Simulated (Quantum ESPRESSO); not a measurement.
# Angle-resolved view of the (110) face of zinc-blende ZnS (14-atom slab), part 3 of 6

How far below the vacuum do the levels of the (110) face of zinc-blende ZnS (14-atom slab) lie, and where along the normal do they sit?

Quantum ESPRESSO 7.5; DFT, PBEsol, plane waves, ultrasoft GBRV pseudopotentials, scalar-relativistic.

So far: Starting point; Relaxation; Self-consistent run; Planar potential and vacuum level.

## (5) Projected DOS and spectra

projwfc.x splits the states by atom and shell, which the spectra need, since each shell has its own cross section.

projwfc.in

```
&projwfc
  prefix = 'pes'
  outdir = './tmp'
  filpdos = 'pes'
  ngauss = 0
  degauss = 0.00882
  DeltaE = 0.05
  Emin = -27.77
  Emax = 14.23
/
```

Run with:

```bash
$ OMP_NUM_THREADS=1 mpirun -n 4 projwfc.x -in projwfc.in > projwfc.out
```

The log of the run:

```text
[banner, memory and clock lines left out]
Program PROJWFC v.7.5 starts

          URL

     ./tmp/pes.save/

     IMPORTANT: XC functional enforced from input :
     Exchange-correlation= PBESOL
                           (   1   4  10   8   0   0   0)
     Any further DFT definition will be discarded
     Please, verify this is what you really want

     negative rho (up, down):  1.245E-03 0.000E+00

     Gaussian broadening (read from input): ngauss,degauss=   0    0.008820

     Calling projwave ....
     one sub-group per band group will be used

     linear algebra parallelized on   4 procs

  Problem Sizes
  natomwfc =          119
  nx       =           60
  nbnd     =          108
  nkstot   =           20
  npwx     =         3892
  nkb      =          252

     Atomic states used for projection
     (read from pseudopotential files):

     state #   1: atom   1 (S  ), wfc  1 (l=0 m= 1)
     state #   2: atom   1 (S  ), wfc  2 (l=1 m= 1)
     state #   3: atom   1 (S  ), wfc  2 (l=1 m= 2)
     state #   4: atom   1 (S  ), wfc  2 (l=1 m= 3)
     state #   5: atom   2 (Zn ), wfc  1 (l=0 m= 1)
     state #   6: atom   2 (Zn ), wfc  2 (l=1 m= 1)
     state #   7: atom   2 (Zn ), wfc  2 (l=1 m= 2)
     state #   8: atom   2 (Zn ), wfc  2 (l=1 m= 3)
     state #   9: atom   2 (Zn ), wfc  3 (l=2 m= 1)
     state #  10: atom   2 (Zn ), wfc  3 (l=2 m= 2)
     state #  11: atom   2 (Zn ), wfc  3 (l=2 m= 3)
     state #  12: atom   2 (Zn ), wfc  3 (l=2 m= 4)
     state #  13: atom   2 (Zn ), wfc  3 (l=2 m= 5)
     state #  14: atom   2 (Zn ), wfc  4 (l=0 m= 1)
     state #  15: atom   2 (Zn ), wfc  5 (l=1 m= 1)
     state #  16: atom   2 (Zn ), wfc  5 (l=1 m= 2)
     state #  17: atom   2 (Zn ), wfc  5 (l=1 m= 3)
     state #  18: atom   3 (Zn ), wfc  1 (l=0 m= 1)
     state #  19: atom   3 (Zn ), wfc  2 (l=1 m= 1)
     state #  20: atom   3 (Zn ), wfc  2 (l=1 m= 2)
[...]
state #  31: atom   4 (S  ), wfc  1 (l=0 m= 1)
     state #  32: atom   4 (S  ), wfc  2 (l=1 m= 1)
     state #  33: atom   4 (S  ), wfc  2 (l=1 m= 2)
     state #  34: atom   4 (S  ), wfc  2 (l=1 m= 3)
[...]
state #  48: atom   6 (S  ), wfc  1 (l=0 m= 1)
     state #  49: atom   6 (S  ), wfc  2 (l=1 m= 1)
     state #  50: atom   6 (S  ), wfc  2 (l=1 m= 2)
     state #  51: atom   6 (S  ), wfc  2 (l=1 m= 3)
[...]
state #  65: atom   8 (S  ), wfc  1 (l=0 m= 1)
     state #  66: atom   8 (S  ), wfc  2 (l=1 m= 1)
     state #  67: atom   8 (S  ), wfc  2 (l=1 m= 2)
     state #  68: atom   8 (S  ), wfc  2 (l=1 m= 3)
[...]
state #  99: atom  12 (S  ), wfc  1 (l=0 m= 1)
     state # 100: atom  12 (S  ), wfc  2 (l=1 m= 1)
     state # 101: atom  12 (S  ), wfc  2 (l=1 m= 2)
     state # 102: atom  12 (S  ), wfc  2 (l=1 m= 3)
[...]
state # 108: atom  13 (Zn ), wfc  3 (l=2 m= 2)
     state # 109: atom  13 (Zn ), wfc  3 (l=2 m= 3)
     state # 110: atom  13 (Zn ), wfc  3 (l=2 m= 4)
     state # 111: atom  13 (Zn ), wfc  3 (l=2 m= 5)
     state # 112: atom  13 (Zn ), wfc  4 (l=0 m= 1)
     state # 113: atom  13 (Zn ), wfc  5 (l=1 m= 1)
     state # 114: atom  13 (Zn ), wfc  5 (l=1 m= 2)
     state # 115: atom  13 (Zn ), wfc  5 (l=1 m= 3)
     state # 116: atom  14 (S  ), wfc  1 (l=0 m= 1)
     state # 117: atom  14 (S  ), wfc  2 (l=1 m= 1)
     state # 118: atom  14 (S  ), wfc  2 (l=1 m= 2)
     state # 119: atom  14 (S  ), wfc  2 (l=1 m= 3)

 k =   0.0000000000  0.0000000000  0.0000000000
==== e(   1) =  -124.15484 eV ====
     psi = 0.496*[#   5]+0.496*[# 103]+0.001*[#  28]
    |psi|^2 = 1.000
==== e(   2) =  -124.15484 eV ====
     psi = 0.496*[#   5]+0.496*[# 103]
    |psi|^2 = 1.000
==== e(   3) =  -124.07011 eV ====
     psi = 0.496*[#  35]+0.496*[#  69]
    |psi|^2 = 1.000
==== e(   4) =  -124.07010 eV ====
     psi = 0.495*[#  35]+0.495*[#  69]+0.003*[#  62]+0.001*[#  66]
    |psi|^2 = 1.000
==== e(   5) =  -124.05829 eV ====
     psi = 0.992*[#  52]+0.002*[#  45]+0.002*[#  68]+0.002*[#  79]
    |psi|^2 = 1.000
==== e(   6) =  -123.98327 eV ====
     psi = 0.496*[#  18]+0.496*[#  86]
    |psi|^2 = 1.000
==== e(   7) =  -123.98327 eV ====
     psi = 0.496*[#  18]+0.496*[#  86]+0.001*[#  45]+0.001*[#  79]
    |psi|^2 = 1.000
==== e(   8) =   -78.56622 eV ====
     psi = 0.331*[#   6]+0.331*[# 104]+0.168*[#   8]+0.168*[# 106]
    |psi|^2 = 1.000
==== e(   9) =   -78.56622 eV ====
     psi = 0.331*[#   6]+0.331*[# 104]+0.168*[#   8]+0.168*[# 106]
    |psi|^2 = 1.000
==== e(  10) =   -78.45326 eV ====
     psi = 0.331*[#   8]+0.331*[# 106]+0.168*[#   6]+0.168*[# 104]
    |psi|^2 = 1.000
==== e(  11) =   -78.45326 eV ====
     psi = 0.331*[#   8]+0.331*[# 106]+0.168*[#   6]+0.168*[# 104]
    |psi|^2 = 1.000
==== e(  12) =   -78.42978 eV ====
     psi = 0.499*[#   7]+0.499*[# 105]
    |psi|^2 = 1.000
==== e(  13) =   -78.42978 eV ====
     psi = 0.499*[#   7]+0.499*[# 105]
    |psi|^2 = 1.000
==== e(  14) =   -78.40627 eV ====
     psi = 0.482*[#  36]+0.482*[#  70]+0.018*[#  38]+0.018*[#  72]
    |psi|^2 = 1.000
==== e(  15) =   -78.40624 eV ====
     psi = 0.481*[#  36]+0.481*[#  70]+0.018*[#  38]+0.018*[#  72]
    |psi|^2 = 1.000
==== e(  16) =   -78.39768 eV ====
     psi = 0.481*[#  38]+0.481*[#  72]+0.018*[#  36]+0.018*[#  70]
    |psi|^2 = 1.000
[...]
psi = 0.482*[#  38]+0.482*[#  72]+0.018*[#  36]+0.018*[#  70]
[...]
psi = 0.499*[#  37]+0.499*[#  71]
[...]
psi = 0.500*[#  37]+0.500*[#  71]
[...]
psi = 0.999*[#  55]
[...]
psi = 0.999*[#  53]
[...]
psi = 0.999*[#  54]
[...]
psi = 0.500*[#  20]+0.500*[#  88]
[...]
psi = 0.500*[#  20]+0.500*[#  88]
[...]
psi = 0.441*[#  21]+0.441*[#  89]+0.059*[#  19]+0.059*[#  87]
[...]
psi = 0.441*[#  21]+0.441*[#  89]+0.059*[#  19]+0.059*[#  87]
[...]
psi = 0.441*[#  19]+0.441*[#  87]+0.059*[#  21]+0.059*[#  89]
[...]
psi = 0.441*[#  19]+0.441*[#  87]+0.059*[#  21]+0.059*[#  89]
[...]
psi = 0.164*[#  65]+0.136*[#  48]+0.136*[#  82]+0.078*[#  31]+0.078*[#  99]
          +0.077*[#  61]+0.064*[#  44]+0.064*[#  78]+0.038*[#  27]+0.038*[#  95]
          +0.017*[#  14]+0.017*[# 112]+0.015*[#   1]+0.015*[# 116]+0.011*[#  28]
          +0.011*[#  96]+0.011*[#  15]+0.011*[# 113]+0.004*[#  45]+0.004*[#  79]
          +0.001*[#  11]+0.001*[# 109]
[...]
psi = 0.174*[#  31]+0.174*[#  99]+0.088*[#  48]+0.088*[#  82]+0.060*[#  62]
[...]
+0.004*[#  80]+0.003*[#  10]+0.003*[# 108]
[...]
+0.001*[#  98]+0.001*[#   9]+0.001*[# 107]
[...]
+0.001*[#  56]+0.001*[#  68]+0.001*[#  73]
[...]
+0.002*[#   2]+0.002*[# 117]+0.002*[#  27]+0.002*[#  95]
[...]
+0.002*[#  62]+0.001*[#  22]+0.001*[#  90]
[...]
+0.002*[# 113]+0.002*[#  59]+0.001*[#  45]+0.001*[#  79]
[...]
+0.001*[# 115]+0.001*[#  45]+0.001*[#  79]
[...]
+0.003*[#  98]+0.003*[#  27]+0.003*[#  95]
[...]
+0.001*[#  86]+0.001*[#  66]
[...]
+0.002*[#  52]+0.002*[# 115]+0.001*[#   5]+0.001*[# 103]
[...]
+0.001*[#   1]+0.001*[#   4]+0.001*[# 116]+0.001*[# 119]
[...]
+0.003*[#  33]+0.003*[# 101]
[...]
k =   0.0000000000  0.1178510938  0.0000000000
[...]
psi = 0.496*[#   5]+0.496*[# 103]
[...]
psi = 0.496*[#   5]+0.496*[# 103]
[...]
psi = 0.495*[#  35]+0.495*[#  69]+0.002*[#  64]
[...]
psi = 0.495*[#  35]+0.495*[#  69]+0.003*[#  62]+0.001*[#  66]
[...]
psi = 0.495*[#  18]+0.495*[#  86]
[...]
psi = 0.496*[#  18]+0.496*[#  86]
[...]
psi = 0.499*[#   7]+0.499*[# 105]
[...]
psi = 0.499*[#   7]+0.499*[# 105]
[...]
psi = 0.499*[#  37]+0.499*[#  71]
[...]
psi = 0.500*[#  37]+0.500*[#  71]
[...]
psi = 0.999*[#  55]
[...]
psi = 0.999*[#  53]
[...]
psi = 0.999*[#  54]
[...]
psi = 0.500*[#  20]+0.500*[#  88]
[...]
psi = 0.500*[#  20]+0.500*[#  88]
[...]
+0.003*[#  45]+0.003*[#  79]+0.001*[#  11]+0.001*[# 109]
[...]
+0.003*[#  58]+0.001*[#  41]+0.001*[#  75]
[...]
+0.002*[#  75]+0.001*[#  22]+0.001*[#  90]
[...]
+0.001*[#  17]+0.001*[# 115]
[...]
+0.001*[#  83]+0.001*[#  95]
[...]
+0.001*[# 107]
[...]
+0.004*[#  23]+0.004*[#  91]+0.003*[#  10]+0.003*[# 108]
[...]
+0.001*[#  39]
[...]
+0.006*[#  15]+0.006*[# 113]+0.001*[#  32]+0.001*[# 100]
[...]
+0.007*[#  99]+0.003*[#  34]+0.003*[# 102]
[...]
+0.002*[#  83]+0.001*[#  25]+0.001*[#  93]
[...]
+0.003*[# 117]
[...]
+0.002*[# 116]+0.001*[#  32]+0.001*[# 100]+0.001*[#  59]
[...]
+0.002*[#  83]+0.001*[#  48]+0.001*[#  82]
[...]
+0.005*[#  99]+0.003*[#  30]+0.003*[#  98]+0.003*[#   1]+0.003*[# 
[... cut ...]
#  80]+0.072*[#  48]+0.072*[#  82]
[...]
+0.002*[#  77]
[...]
+0.002*[#  29]+0.002*[#  97]+0.001*[#  60]
[...]
+0.001*[# 117]+0.001*[#  40]+0.001*[#  74]
[...]
+0.002*[#  45]+0.002*[#  79]
[...]
+0.003*[#  28]+0.003*[#  96]+0.001*[#  18]+0.001*[#  86]
[...]
+0.001*[#  11]+0.001*[#  57]+0.001*[# 109]
[...]
+0.001*[#  34]+0.001*[# 102]
[...]
+0.001*[#   5]+0.001*[# 103]
[...]
+0.001*[#  99]+0.001*[# 115]
[...]
+0.003*[#  27]+0.003*[#  95]
[...]
k =  -0.5000000000  0.2357021877  0.0000000000
[...]
psi = 0.993*[#  52]+0.003*[#  67]
[...]
psi = 0.499*[#   7]+0.499*[# 105]
[...]
psi = 0.499*[#   7]+0.499*[# 105]
[...]
psi = 0.482*[#  36]+0.482*[#  70]+0.018*[#  38]+0.018*[#  72]
[...]
psi = 0.482*[#  36]+0.482*[#  70]+0.018*[#  38]+0.018*[#  72]
[...]
psi = 0.481*[#  38]+0.481*[#  72]+0.018*[#  36]+0.018*[#  70]
[...]
psi = 0.481*[#  38]+0.481*[#  72]+0.018*[#  36]+0.018*[#  70]
[...]
psi = 0.500*[#  37]+0.500*[#  71]
[...]
psi = 0.500*[#  37]+0.500*[#  71]
[...]
psi = 0.999*[#  55]
[...]
psi = 0.999*[#  53]
[...]
psi = 0.999*[#  54]
[...]
psi = 0.500*[#  20]+0.500*[#  88]
[...]
psi = 0.500*[#  20]+0.500*[#  88]
[...]
psi = 0.441*[#  21]+0.441*[#  89]+0.059*[#  19]+0.059*[#  87]
[...]
psi = 0.441*[#  21]+0.441*[#  89]+0.059*[#  19]+0.059*[#  87]
[...]
psi = 0.441*[#  19]+0.441*[#  87]+0.059*[#  21]+0.059*[#  89]
[...]
psi = 0.441*[#  19]+0.441*[#  87]+0.059*[#  21]+0.059*[#  89]
[...]
+0.001*[#  45]+0.001*[#  79]
[...]
+0.001*[#  73]
[...]
+0.001*[#  24]+0.001*[#  92]
[...]
+0.001*[#  22]+0.001*[#  90]+0.001*[#  46]+0.001*[#  80]
[...]
+0.002*[#  63]
[...]
+0.002*[#  41]+0.002*[#  75]+0.002*[#  47]+0.002*[#  81]
[...]
+0.001*[#  16]+0.001*[# 114]+0.001*[# 119]
[...]
+0.001*[#  12]+0.001*[# 110]
    |psi|^2 = 0.999
==== e(  40) =    -5.74053 eV ====
     psi = 0.299*[#  58]+0.112*[#  10]+0.112*[# 108]+0.107*[#  40]+0.107*[#  74]
[...]
+0.001*[# 114]
    |psi|^2 = 0.999
==== e(  41) =    -5.73751 eV ====
     psi = 0.199*[#   9]+0.199*[# 107]+0.163*[#  39]+0.163*[#  73]+0.057*[#  60]
[...]
|psi|^2 = 0.998
==== e(  42) =    -5.70064 eV ====
     psi = 0.209*[#   9]+0.209*[# 107]+0.075*[#  26]+0.075*[#  94]+0.052*[#  39]
[...]
+0.003*[#  42]+0.003*[#  76]+0.001*[#  29]+0.001*[#  97]
    |psi|^2 = 0.998
==== e(  43) =    -5.69356 eV ====
     psi = 0.236*[#  56]+0.134*[#  10]+0.134*[# 108]+0.080*[#  43]+0.080*[#  77]
[...]
+0.002*[#  27]+0.002*[#  95]+0.002*[#  61]+0.001*[#  64]
    |psi|^2 = 0.999
==== e(  44) =    -5.66691 eV ====
     psi = 0.211*[#  58]+0.193*[#  10]+0.193*[# 108]+0.117*[#  24]+0.117*[#  92]
[...]
+0.001*[#  51]+0.001*[#  85]+0.001*[#  93]
    |psi|^2 = 0.999
==== e(  45) =    -5.63374 eV ====
     psi = 0.138*[#  60]+0.099*[#  11]+0.099*[# 109]+0.086*[#  39]+0.086*[#  73]
[...]
+0.002*[# 100]+0.002*[#  44]+0.002*[#  63]+0.002*[#  78]+0.001*[#  47]
          +0.001*[#  81]
    |psi|^2 = 0.999
==== e(  46) =    -5.63242 eV ====
     psi = 0.138*[#  10]+0.138*[# 108]+0.121*[#  24]+0.121*[#  92]+0.110*[#  56]
          +0.054*[#  22]+0.054*[#  90]+0.042*[#  43]+0.042*[#  77]+0.031*[#  40]
          +0.031*[#  74]+0.021*[#  59]+0.014*[#  13]+0.014*[# 111]+0.009*[#  51]
          +0.009*[#  85]+0.008*[#   2]+0.008*[# 117]+0.008*[#  49]+0.008*[#  83]
          +0.003*[#   4]+0.003*[# 119]+0.002*[#  33]+0.002*[# 101]+0.001*[#  61]

    |psi|^2 = 0.999
==== e(  47) =    -5.62405 eV ====
     psi = 0.109*[#  41]+0.109*[#  75]+0.081*[#  23]+0.081*[#  91]+0.075*[#  12]
          +0.075*[# 110]+0.061*[#  39]+0.061*[#  73]+0.052*[#  57]+0.050*[#  11]
          +0.050*[# 109]+0.027*[#   9]+0.027*[# 107]+0.023*[#  26]+0.023*[#  94]
          +0.017*[#  50]+0.017*[#  84]+0.010*[#  32]+0.010*[# 100]+0.007*[#   3]
          +0.007*[# 118]+0.003*[#  42]+0.003*[#  76]+0.002*[#  44]+0.002*[#  47
```

Run time: 4.5 s. Hardware: 4 MPI ranks of Arm Neoverse V2, shared host.

This step gave:

```yaml
zero_of_energy: valence-band maximum
gap_from_the_dos_mesh: 2.205 eV
share_of_occupied_states_in_no_projected_shell: 0.0026 of the occupied states in the window
```

The DOS has structure finer than the step of the table below, so its rows give means over 1 eV, whole bins alone (the curve runs from -14.8 to 6.08 eV). Peaks (eV: height): total -12.0: 17.8, -6.2: 94.8, -5.9: 97.0, -0.9: 14.4; Zn 3d -5.9: 94.2; S 3p -6.2: 7.40, -1.8: 9.64, -1.3: 11.0, -0.9: 11.7; S 3s -12.0: 12.6; Zn 4p -12.0: 3.49, 4.1: 4.22, 5.3: 3.38, 6.0: 4.26.

Table of DOS by E, zero at the valence-band maximum; means over each step; values in states/eV/cell:

| E (eV) | total | Zn 3d | S 3p | S 3s | Zn 4p | Zn 4s |
| --- | --- | --- | --- | --- | --- | --- |
| -14 | 0 | 0 | 0 | 0 | 0 | 0 |
| -13 | 1.88 | 0.0298 | 0.00722 | 1.15 | 0.372 | 0.315 |
| -12 | 11.8 | 0.551 | 0.0493 | 8.22 | 2.38 | 0.618 |
| -11 | 0.285 | 0.0173 | 0.00168 | 0.204 | 0.0562 | 0.00565 |
| -10 | 0 | 0 | 0 | 0 | 0 | 0 |
| -9 | 0 | 0 | 0 | 0 | 0 | 0 |
| -8 | 0 | 0 | 0 | 0 | 0 | 0 |
| -7 | 1.57 | 1.33 | 0.188 | 0.00142 | 0.0130 | 0.0372 |
| -6 | 67.4 | 62.8 | 3.16 | 0.202 | 0.536 | 0.570 |
| -5 | 4.74 | 1.53 | 1.81 | 0.114 | 0.370 | 0.892 |
| -4 | 6.60 | 1.12 | 3.19 | 0.259 | 0.426 | 1.57 |
| -3 | 6.41 | 0.647 | 3.85 | 0.254 | 1.01 | 0.616 |
| -2 | 11.1 | 0.748 | 7.89 | 0.173 | 1.80 | 0.402 |
| -1 | 12.0 | 0.799 | 9.62 | 0.0998 | 1.27 | 0.170 |
| 0 | 2.25 | 0.169 | 1.96 | 0.0110 | 0.0968 | 0.0106 |
| 1 | 0 | 0 | 0 | 0 | 0 | 0 |
| 2 | 0.0458 | 2.6e-4 | 0.00514 | 0.0124 | 9.5e-4 | 0.0266 |
| 3 | 1.99 | 0.0138 | 0.247 | 0.323 | 0.778 | 0.522 |
| 4 | 9.05 | 0.0513 | 1.52 | 0.983 | 3.18 | 2.49 |
| 5 | 8.69 | 0.0370 | 1.85 | 0.547 | 2.64 | 2.45 |

Sums over each group's atoms; a table of it gives point samples, which can step over narrow peaks. Table of DOS of the group by E, zero at the valence-band maximum; 7 of 25 lines; values in states/eV:

| E (eV) | other layers: Zn 3d | other layers: S 3p | layer 2: Zn 3d | layer 3: Zn 3d | middle: Zn 3d | layer 1: Zn 3d | other layers: S 3s |
| --- | --- | --- | --- | --- | --- | --- | --- |
| -14 | 0 | 0 | 0 | 0 | 0 | 0 | 0 |
| -13 | 0.00364 | 0.00161 | 7.6e-4 | 0.00117 | 0.00121 | 0.00172 | 0.291 |
| -12 | 0.323 | 0.0249 | 0.105 | 0.145 | 0.164 | 0.0732 | 4.72 |
| -11 | 0 | 0 | 0 | 0 | 0 | 0 | 2.6e-5 |
| -10 | 0 | 0 | 0 | 0 | 0 | 0 | 0 |
| -9 | 0 | 0 | 0 | 0 | 0 | 0 | 0 |
| -8 | 0 | 0 | 0 | 0 | 0 | 0 | 0 |
| -7 | 0 | 0 | 0 | 0 | 0 | 0 | 0 |
| -6 | 36.7 | 1.21 | 11.2 | 12.2 | 11.9 | 13.3 | 0.0492 |
| -5 | 0.161 | 0.436 | 0.0642 | 0.0408 | 0.0461 | 0.0555 | 0.0235 |
| -4 | 0.479 | 1.41 | 0.126 | 0.160 | 0.204 | 0.194 | 0.120 |
| -3 | 0.224 | 1.43 | 0.0959 | 0.0812 | 0.0904 | 0.0467 | 0.0906 |
| -2 | 0.330 | 3.62 | 0.117 | 0.136 | 0.137 | 0.0767 | 0.0787 |
| -1 | 0.377 | 4.70 | 0.151 | 0.115 | 0.130 | 0.111 | 0.0543 |
| 0 | 0.0334 | 0.351 | 0.0123 | 0.00919 | 0.00871 | 0.0119 | 0.00112 |
| 1 | 0 | 0 | 0 | 0 | 0 | 0 | 0 |
| 2 | 9.1e-5 | 0.00172 | 1.8e-5 | 0 | 0 | 7.1e-5 | 0.00366 |
| 3 | 0.00547 | 0.101 | 0.00157 | 0.00130 | 9.8e-4 | 0.00259 | 0.123 |
| 4 | 0.0267 | 0.721 | 0.00965 | 0.00860 | 0.00673 | 0.00846 | 0.473 |
| 5 | 0.0125 | 0.647 | 0.00424 | 0.00363 | 0.00415 | 0.00463 | 0.183 |
| 6 | 0.00973 | 0.574 | 0.00348 | 0.00344 | 0.00413 | 0.00280 | 0.130 |

This run's widths, added to any smearing of the DOS itself: Gaussian 0.3 eV, Lorentzian 0.2 eV. Intensity against binding energy, zero at the valence-band maximum; values in % of the maximum within 13 eV:

| binding energy (eV) | 21.2 eV | 100 eV | 150 eV | 1486.7 eV | 9251.7 eV |
| --- | --- | --- | --- | --- | --- |
| -1 | 1.63 | 0.179 | 0.152 | 0.165 | 0.182 |
| 0 | 16.5 | 1.28 | 1.00 | 1.02 | 0.883 |
| 1 | 93.3 | 6.91 | 5.20 | 5.36 | 5.79 |
| 2 | 65.3 | 4.48 | 3.61 | 4.96 | 8.01 |
| 3 | 33.1 | 2.97 | 2.50 | 3.69 | 9.03 |
| 4 | 30.1 | 4.19 | 3.71 | 5.33 | 16.7 |
| 5 | 14.3 | 4.94 | 4.88 | 5.83 | 8.42 |
| 6 | 94.0 | 98.4 | 98.7 | 99.4 | 34.5 |
| 7 | 5.72 | 4.89 | 4.81 | 4.61 | 1.99 |
| 8 | 1.16 | 0.895 | 0.884 | 0.915 | 0.612 |
| 9 | 0.559 | 0.402 | 0.392 | 0.454 | 0.574 |
| 10 | 0.343 | 0.271 | 0.253 | 0.388 | 1.00 |
| 11 | - | 0.524 | 0.413 | 1.09 | 4.66 |
| 12 | - | 4.89 | 3.81 | 18.6 | 99.1 |
| 13 | - | 0.486 | 0.410 | 2.51 | 14.8 |
| 14 | - | 0.103 | 0.0911 | 0.258 | 1.16 |

Maxima picked by a test of local sharpness, so broad peaks and shoulders can be missing; peaks within 0.45 eV of a curve's cut are left out. Valence peaks, by row:

| photon energy (eV) | binding energy (eV) | height (% of the maximum within 13 eV) | main shell | its share (%) |
| --- | --- | --- | --- | --- |
| 21.2 | 6.145 | 100 | Zn 3d | 68.43 |
| 21.2 | 4.245 | 33.04 | S 3p | 91.46 |
| 21.2 | 0.9451 | 93.93 | S 3p | 97.92 |
| 100 | 11.75 | 6.676 | S 3s | 82.35 |
| 100 | 6.045 | 100 | Zn 3d | 98.62 |
| 100 | 4.445 | 4.909 | Zn 3d | 66.72 |
| 100 | 0.9451 | 6.99 | S 3p | 81.19 |
| 150 | 11.75 | 4.82 | S 3s | 76.54 |
| 150 | 6.045 | 100 | Zn 3d | 98.97 |
| 150 | 0.9451 | 5.247 | S 3p | 75.12 |
| 1487 | 12 | 18.77 | S 3s | 90.12 |
| 1487 | 5.995 | 100 | Zn 3d | 98.18 |
| 1487 | 4.495 | 6.842 | Zn 3d | 48.59 |
| 9252 | 12.05 | 100 | S 3s | 93.51 |
| 9252 | 6.045 | 34.63 | Zn 3d | 79.82 |
| 9252 | 4.445 | 21.66 | Zn 4s | 78.83 |
| 9252 | 2.695 | 9.625 | Zn 4s | 49.84 |

[end of part 3 of 6]

[Logs are printed without paths, hosts, clocks, repeated set-up lines and the standing remarks that a program may print on its own settings, such as how far it seeks lower states.]

[Hosts, paths, dates, database ids (printed as entryN), source tags and the programs' standing remarks are cut or masked in the printed files.]

[Maps of the electrostatic potential energy from the unnamed code leave out the sawtooth potential of an applied field or a dipole correction, so their vacuum need not be flat; work functions include it.]
